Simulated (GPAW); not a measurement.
**Screening of a field by Ti2CCl2 MXene monolayer**

Aim: the dipole that a field along the normal induces in Ti2CCl2 MXene monolayer.

Program: GPAW 26.7.0. Level of theory: GPAW, PAW setups; layer in a repeated cell with vacuum, relaxation of atoms and in-plane cell, in the first sound run; inputs show where later runs differ. Results are calculated unless marked as measured.

This is a report of a sequence of runs, with most program output left out.

### 1. Set-up

The cell holds 5 atoms: 2 Cl, 2 Ti and 1 C. Cell: a = 3.100 Å, b = 3.100 Å, c = 23.822 Å, α = 90.0°, β = 90.0°, γ = 120.0°. Vacuum lies along c.

### 2. Relaxing the atoms

The atoms are relaxed first, since the surface dipole, and with it the work function, follows the positions of the outer layers.

Contents of run.py:

```python
import json
import numpy as np
from ase import Atoms
from ase.filters import FrechetCellFilter
from ase.optimize import BFGS
from gpaw import GPAW, PW

slab = Atoms(
    ['Cl', 'Ti', 'C', 'Ti', 'Cl'],
    positions=[
        [-0.00000, 1.78992, 9.00000],
        [1.55012, 0.89496, 10.68753],
        [0.00000, 0.00000, 11.91081],
        [-0.00000, 1.78992, 13.13408],
        [1.55012, 0.89496, 14.82161]],
    cell=[[3.10024, 0.0, 0.0], [-1.55012, 2.68489, 0.0], [0.0, 0.0, 23.8216]],
    pbc=[True, True, True])

slab.calc = GPAW(mode=PW(600), xc='PBE', kpts={'size': (12, 12, 1), 'gamma': True},
                 occupations={'name': 'fermi-dirac', 'width': 0.05}, nbands='160%',
                 convergence={'density': 1e-05}, maxiter=200,
                 symmetry={'tolerance': 1e-3}, txt='slab.txt')
result = {}
# The in-plane cell is free; stress needs a cell that repeats along all three vectors
path = []
opt = BFGS(FrechetCellFilter(slab, mask=[1, 1, 0, 0, 0, 1]), maxstep=0.2)
opt.attach(lambda: path.append((slab.get_potential_energy(), slab.positions.tolist(), slab.get_forces().tolist())))
result['relaxed'] = bool(opt.run(fmax=0.02, steps=45))
result['path'] = path
result['cell'] = slab.cell.tolist()
print('in-plane lattice', slab.cell.cellpar().round(4)[[0, 1, 5]])
energy = slab.get_potential_energy()
fermi = slab.calc.get_fermi_level()
v = slab.calc.get_electrostatic_potential().mean((0, 1)) - fermi
n = slab.calc.get_pseudo_density().mean((0, 1))
L = slab.cell[2, 2]
z = np.arange(len(v)) * L / len(v)
low, high = slab.positions[:, 2].min(), slab.positions[:, 2].max()
below, above = np.interp([low - 6.8, high + 6.8], z, v)
slopes = [np.interp(x, z, np.gradient(v, z)) for x in (low - 6.8, high + 6.8)]
eps = np.array([[slab.calc.get_eigenvalues(k, s) for k in range(len(slab.calc.get_ibz_k_points()))]
                for s in range(slab.calc.get_number_of_spins())]) - fermi
top, bottom = eps[eps < 0].max(), eps[eps > 0].min()
dipole = slab.get_dipole_moment()[2]
print(f'energy {energy:.4f} eV, Fermi level {fermi:.4f} eV, dipole {dipole:.5f} e A')
print(f'potential 6.8 A off the faces, from the Fermi level: lower {below:.4f} eV, upper {above:.4f} eV')
print(f'slope of the potential there: lower {slopes[0]:.5f}, upper {slopes[1]:.5f} eV/A')
print(f'nearest levels on the mesh: {top:.4f} and {bottom:.4f} eV')
print('magnetic moment', round(slab.get_magnetic_moment(), 3))
result.update(energy=energy, fermi=fermi, dipole=dipole, below=below, above=above, slopes=slopes, edges=[top, bottom],
              z=z.tolist(), v=v.tolist(), n=n.tolist(), positions=slab.positions.tolist(),
              forces=slab.get_forces(apply_constraint=False).tolist(), moments=slab.get_magnetic_moments().tolist())
json.dump(result, open('result.json', 'w'))
```

Command:

```bash
OMP_NUM_THREADS=1 OPENBLAS_NUM_THREADS=1 python run.py
```

It took 6.6 min on 1 thread of AMD EPYC 9B45 (Zen 5), shared host; peak memory 0.48 GiB.

This run has no spin polarisation, although Ti can carry a moment.

Numbers from this step:

- dipole along the normal: 2.02e-4 e·Å
- levels nearest the Fermi level on the mesh: -0.01225, 0.01130 eV from the Fermi level

The electrostatic potential energy of an electron (without an applied field's), less the Fermi level, planar mean oscillates, so the rows of the table below give means over windows of 1.59 Å about each position, cut where the curve ends. Its maxima inside the range that stand out by 2 % of the span (Å: eV): 9.9: -3.77, 11.5: -7.94, 12.4: -7.94, 13.9: -3.77. Its minima: 9.2: -18.7, 10.9: -16.3, 11.9: -11.7, 13.0: -16.3, 14.6: -18.7.

The electrostatic potential energy of an electron (without an applied field's), less the Fermi level, planar mean by z; means over each step:

| z (Å) | electrostatic potential energy of an electron (without an applied field's), less the Fermi level, planar mean (eV) |
| --- | --- |
| 0.80 | 4.62 |
| 2.39 | 4.62 |
| 3.98 | 4.62 |
| 5.57 | 4.62 |
| 7.16 | 4.46 |
| 8.75 | -7.08 |
| 10.34 | -9.65 |
| 11.93 | -9.73 |
| 13.52 | -9.59 |
| 15.11 | -6.84 |
| 16.70 | 4.47 |
| 18.29 | 4.62 |
| 19.88 | 4.62 |
| 21.47 | 4.62 |
| 23.06 | 4.62 |

The pseudo valence density, planar mean oscillates, so the rows of the table below give means over windows of 1.41 Å about each position, cut where the curve ends. Its maxima inside the range that stand out by 2 % of the span (Å: e/Å³): 9.4: 0.548, 10.8: 1.36, 13.1: 1.36, 14.5: 0.548. Its minima: 10.1: 0.335, 11.8: 0.540, 13.8: 0.335.

The pseudo valence density, planar mean by z; means over each step:

| z (Å) | pseudo valence density, planar mean (e/Å³) |
| --- | --- |
| 4.93 | 5.2e-6 |
| 6.34 | 5.4e-4 |
| 7.75 | 0.0654 |
| 9.16 | 0.471 |
| 10.57 | 0.845 |
| 11.98 | 0.623 |
| 13.39 | 0.795 |
| 14.80 | 0.454 |
| 16.21 | 0.0411 |
| 17.62 | 3.3e-4 |
| 19.03 | 3.3e-6 |

The relaxation lowered the energy of the cell by 0.419 eV (energies extrapolated to zero smearing; the optimiser's log prints free energies). The largest force left on a free atom is 0.010 eV/Å.

### 3. Plane waves, PBE

With the geometry fixed, the planar mean of the potential gives the vacuum level on each side.

This step: GPAW, PAW setups; slab in vacuum (GPAW 26.7.0).

The cell differs from the one that the last finished run ended in (c 23.822 → 23.549 Å).

run.py, as its differences from that of step 2:

```diff
@@ -3,4 +3,2 @@
 from ase import Atoms
-from ase.filters import FrechetCellFilter
-from ase.optimize import BFGS
 from gpaw import GPAW, PW
@@ -10,23 +8,16 @@
     positions=[
-        [-0.00000, 1.78992, 9.00000],
-        [1.55012, 0.89496, 10.68753],
-        [0.00000, 0.00000, 11.91081],
-        [-0.00000, 1.78992, 13.13408],
-        [1.55012, 0.89496, 14.82161]],
-    cell=[[3.10024, 0.0, 0.0], [-1.55012, 2.68489, 0.0], [0.0, 0.0, 23.8216]],
-    pbc=[True, True, True])
+        [-0.00000, 1.86523, 9.00000],
+        [1.61534, 0.93261, 10.68378],
+        [-0.00000, 0.00000, 11.77440],
+        [-0.00000, 1.86523, 12.86501],
+        [1.61534, 0.93261, 14.54879]],
+    cell=[[3.23068, -0.0, 0.0], [-1.61534, 2.79785, 0.0], [0.0, 0.0, 23.5488]],
+    pbc=[True, True, False])
 
-slab.calc = GPAW(mode=PW(600), xc='PBE', kpts={'size': (12, 12, 1), 'gamma': True},
+slab.calc = GPAW(mode=PW(500), xc='PBE', kpts={'size': (12, 12, 1), 'gamma': True},
                  occupations={'name': 'fermi-dirac', 'width': 0.05}, nbands='160%',
                  convergence={'density': 1e-05}, maxiter=200,
+                 poissonsolver={'dipolelayer': 'xy'},
                  symmetry={'tolerance': 1e-3}, txt='slab.txt')
 result = {}
-# The in-plane cell is free; stress needs a cell that repeats along all three vectors
-path = []
-opt = BFGS(FrechetCellFilter(slab, mask=[1, 1, 0, 0, 0, 1]), maxstep=0.2)
-opt.attach(lambda: path.append((slab.get_potential_energy(), slab.positions.tolist(), slab.get_forces().tolist())))
-result['relaxed'] = bool(opt.run(fmax=0.02, steps=45))
-result['path'] = path
-result['cell'] = slab.cell.tolist()
-print('in-plane lattice', slab.cell.cellpar().round(4)[[0, 1, 5]])
 energy = slab.get_potential_energy()
```

Wall time 41 s (1 thread); peak memory 0.28 GiB.

Numbers from this step:

```yaml
dipole_along_the_normal: -1.02e-4 e·Å
levels_nearest_the_fermi_level_on_the_mesh: -0.01222, 0.01135 eV from the Fermi level
upper_work_function: 4.621 eV
lower_work_function: 4.618 eV
```

The electrostatic potential energy of an electron (without an applied field's), less the Fermi level, planar mean oscillates, so the rows of the table below give means over windows of 1.6 Å about each position, cut where the curve ends. Its maxima inside the range that stand out by 2 % of the span (Å: eV): 9.8: -3.74, 11.4: -7.99, 12.2: -7.99, 13.8: -3.74. Its minima: 9.0: -18.7, 10.6: -16.3, 11.8: -11.7, 12.9: -16.3, 14.5: -18.7.

Electrostatic potential energy of an electron (without an applied field's), less the Fermi level, planar mean against z; means over each step:

z (Å), electrostatic potential energy of an electron (without an applied field's), less the Fermi level, planar mean (eV) and a bar from the least value:
```
     0.80        4.6 ##############################
     2.40        4.6 ##############################
     4.00        4.6 ##############################
     5.60        4.6 ##############################
     7.20        4.3 #############################
     8.80       -8.2 ####
    10.40      -10.2 
    12.00      -10.3 
    13.60       -9.4 ##
    15.20       -4.3 ############
    16.80        4.6 ##############################
    18.40        4.6 ##############################
    20.00        4.6 ##############################
    21.60        4.6 ##############################
    23.20        4.6 ##############################
```

The pseudo valence density, planar mean oscillates, so the rows of the table below give means over windows of 1.51 Å about each position, cut where the curve ends. Its maxima inside the range that stand out by 2 % of the span (Å: e/Å³): 9.2: 0.551, 10.7: 1.38, 12.8: 1.38, 14.3: 0.551. Its minima: 9.8: 0.340, 11.9: 0.540, 13.8: 0.340.

Pseudo valence density, planar mean against z; means over each step:

| z (Å) | pseudo valence density, planar mean (e/Å³) |
| --- | --- |
| 5.29 | 2.8e-5 |
| 6.80 | 0.00451 |
| 8.31 | 0.279 |
| 9.82 | 0.571 |
| 11.33 | 0.795 |
| 12.84 | 0.874 |
| 14.35 | 0.464 |
| 15.86 | 0.0892 |
| 17.37 | 5.6e-4 |
| 18.88 | 3.9e-6 |

The potential is flat to 1.3e-5 eV/Å where it is read, so the vacuum is wide enough.

### 4. Field on

A uniform field along the normal polarises the slab; the atoms stay fixed, so this is the electronic response alone.

run.py, as its differences from that of step 3:

```diff
@@ -4,2 +4,3 @@
 from gpaw import GPAW, PW
+from gpaw.external import ConstantElectricField
 
@@ -20,2 +21,3 @@
                  poissonsolver={'dipolelayer': 'xy'},
+                 external=ConstantElectricField(-0.2, [0, 0, 1]),
                  symmetry={'tolerance': 1e-3}, txt='slab.txt')
```

It took 2.6 min on 1 thread; peak memory 0.6 GiB.

Numbers from this step:

* dipole along the normal: -0.06906 e·Å
* levels nearest the Fermi level on the mesh: -0.01218, 0.01139 eV from the Fermi level
* potential below the slab, the applied field's own ramp left out: 3.930 eV from the Fermi level
* potential above the slab, the applied field's own ramp left out: 5.312 eV from the Fermi level

The electrostatic potential energy of an electron (without an applied field's), less the Fermi level, planar mean oscillates, so the rows of the table below give means over windows of 1.6 Å about each position, cut where the curve ends. Its maxima inside the range that stand out by 2 % of the span (Å: eV): 9.8: -4.10, 11.4: -8.06, 12.2: -7.91, 13.8: -3.38, 21.5: 5.31. Its minima: 9.0: -19.2, 10.6: -16.5, 11.8: -11.7, 12.9: -16.1, 14.5: -18.2.

Electrostatic potential energy of an electron (without an applied field's), less the Fermi level, planar mean against z; means over each step:

| z (Å) | electrostatic potential energy of an electron (without an applied field's), less the Fermi level, planar mean (eV) |
| --- | --- |
| 0.80 | 4.01 |
| 2.40 | 3.93 |
| 4.00 | 3.93 |
| 5.60 | 3.93 |
| 7.20 | 3.64 |
| 8.80 | -8.78 |
| 10.40 | -10.4 |
| 12.00 | -10.3 |
| 13.60 | -9.06 |
| 15.20 | -3.73 |
| 16.80 | 5.24 |
| 18.40 | 5.31 |
| 20.00 | 5.31 |
| 21.60 | 5.31 |
| 23.20 | 5.24 |

The dipole is now -0.0691 e Å, against -1.0e-4 in the run without a field.

### 5. Field on

run.py, as its differences from that of step 4:

```diff
@@ -21,3 +21,3 @@
                  poissonsolver={'dipolelayer': 'xy'},
-                 external=ConstantElectricField(-0.2, [0, 0, 1]),
+                 external=ConstantElectricField(-0.1, [0, 0, 1]),
                  symmetry={'tolerance': 1e-3}, txt='slab.txt')
```

Run time: 2.5 min. Hardware: 1 thread; peak memory 0.6 GiB.

This step gave:

```yaml
dipole_along_the_normal: -0.03453 e·Å
levels_nearest_the_fermi_level_on_the_mesh: -0.01221, 0.01136 eV from the Fermi level
potential_below_the_slab_the_applied_field_s_own_ramp_left_out: 4.274 eV from the Fermi level
potential_above_the_slab_the_applied_field_s_own_ramp_left_out: 4.965 eV from the Fermi level
```

Electrostatic potential energy of an electron (without an applied field's), less the Fermi level, planar mean against z:

z (Å), electrostatic potential energy of an electron (without an applied field's), less the Fermi level, planar mean (eV) and a bar from the least value:
```
      0.0        4.6 ##############################
      0.5        4.3 #############################
      1.0        4.3 #############################
      1.5        4.3 #############################
      2.0        4.3 #############################
      2.5        4.3 #############################
      3.0        4.3 #############################
      3.5        4.3 #############################
      4.0        4.3 #############################
      4.5        4.3 #############################
      5.0        4.3 #############################
      5.5        4.3 #############################
      6.0        4.3 #############################
      6.5        4.3 #############################
      7.0        4.2 #############################
      7.5        4.0 #############################
      8.0        2.7 ###########################
      8.5       -4.4 ##################
      9.0      -18.8 
      9.5       -6.7 ###############
     10.0       -5.3 #################
     10.5      -14.9 #####
     11.0      -12.4 ########
     11.5       -8.8 #############
     12.0       -9.4 ############
     12.5      -11.4 #########
     13.0      -15.4 ####
     13.5       -5.7 #################
     14.0       -5.4 #################
     14.5      -18.3 #
     15.0       -5.2 #################
     15.5        3.0 ############################
     16.0        4.6 ##############################
     16.5        4.9 ##############################
     17.0        5.0 ##############################
     17.5        5.0 ##############################
     18.0        5.0 ##############################
     18.5        5.0 ##############################
     19.0        5.0 ##############################
     19.5        5.0 ##############################
     20.0        5.0 ##############################
     20.5        5.0 ##############################
     21.0        5.0 ##############################
     21.5        5.0 ##############################
     22.0        5.0 ##############################
     22.5        5.0 ##############################
     23.0        5.0 ##############################
```

The dipole is now -0.0345 e Å, against -1.0e-4 in the run without a field.

### 6. Field on

run.py, as its differences from that of step 5:

```diff
@@ -21,3 +21,3 @@
                  poissonsolver={'dipolelayer': 'xy'},
-                 external=ConstantElectricField(-0.1, [0, 0, 1]),
+                 external=ConstantElectricField(-0.05, [0, 0, 1]),
                  symmetry={'tolerance': 1e-3}, txt='slab.txt')
```

The job ended after 2.5 min (1 thread; peak memory 0.6 GiB).

### 7. Field on

run.py, as its differences from that of step 6:

```diff
@@ -21,3 +21,3 @@
                  poissonsolver={'dipolelayer': 'xy'},
-                 external=ConstantElectricField(-0.05, [0, 0, 1]),
+                 external=ConstantElectricField(0.05, [0, 0, 1]),
                  symmetry={'tolerance': 1e-3}, txt='slab.txt')
```

It took 2.5 min on 1 thread; peak memory 0.6 GiB.

The electrostatic potential energy of an electron (without an applied field's), less the Fermi level, planar mean by z:

z (Å), electrostatic potential energy of an electron (without an applied field's), less the Fermi level, planar mean (eV) and a bar from the least value:
```
      0.0        4.6 ##############################
      0.5        4.8 ##############################
      1.0        4.8 ##############################
      1.5        4.8 ##############################
      2.0        4.8 ##############################
      2.5        4.8 ##############################
      3.0        4.8 ##############################
      3.5        4.8 ##############################
      4.0        4.8 ##############################
      4.5        4.8 ##############################
      5.0        4.8 ##############################
      5.5        4.8 ##############################
      6.0        4.8 ##############################
      6.5        4.8 ##############################
      7.0        4.7 ##############################
      7.5        4.5 ##############################
      8.0        3.2 ############################
      8.5       -4.0 ###################
      9.0      -18.4 
      9.5       -6.4 ################
     10.0       -5.1 #################
     10.5      -14.7 #####
     11.0      -12.3 ########
     11.5       -8.8 #############
     12.0       -9.4 ############
     12.5      -11.5 #########
     13.0      -15.6 ####
     13.5       -5.9 ################
     14.0       -5.7 #################
     14.5      -18.7 
     15.0       -5.7 #################
     15.5        2.5 ###########################
     16.0        4.1 #############################
     16.5        4.4 #############################
     17.0        4.4 ##############################
     17.5        4.4 ##############################
     18.0        4.4 ##############################
     18.5        4.4 ##############################
     19.0        4.4 ##############################
     19.5        4.4 ##############################
     20.0        4.4 ##############################
     20.5        4.4 ##############################
     21.0        4.4 ##############################
     21.5        4.4 ##############################
     22.0        4.4 ##############################
     22.5        4.4 ##############################
     23.0        4.4 ##############################
```

### 8. In a field

run.py, as its differences from that of step 7:

```diff
@@ -21,3 +21,3 @@
                  poissonsolver={'dipolelayer': 'xy'},
-                 external=ConstantElectricField(0.05, [0, 0, 1]),
+                 external=ConstantElectricField(0.1, [0, 0, 1]),
                  symmetry={'tolerance': 1e-3}, txt='slab.txt')
```

Wall time 2.5 min (1 thread); peak memory 0.6 GiB.

The dipole is now 0.0345 e Å, against -1.0e-4 in the run without a field.

[end of part 1 of 2]

[Logs are printed without paths, hosts, clocks, repeated set-up lines and the standing remarks that a program may print on its own settings, such as how far it seeks lower states.]

[Hosts, paths, dates, database ids (printed as entryN), source tags and the programs' standing remarks are cut or masked in the printed files.]
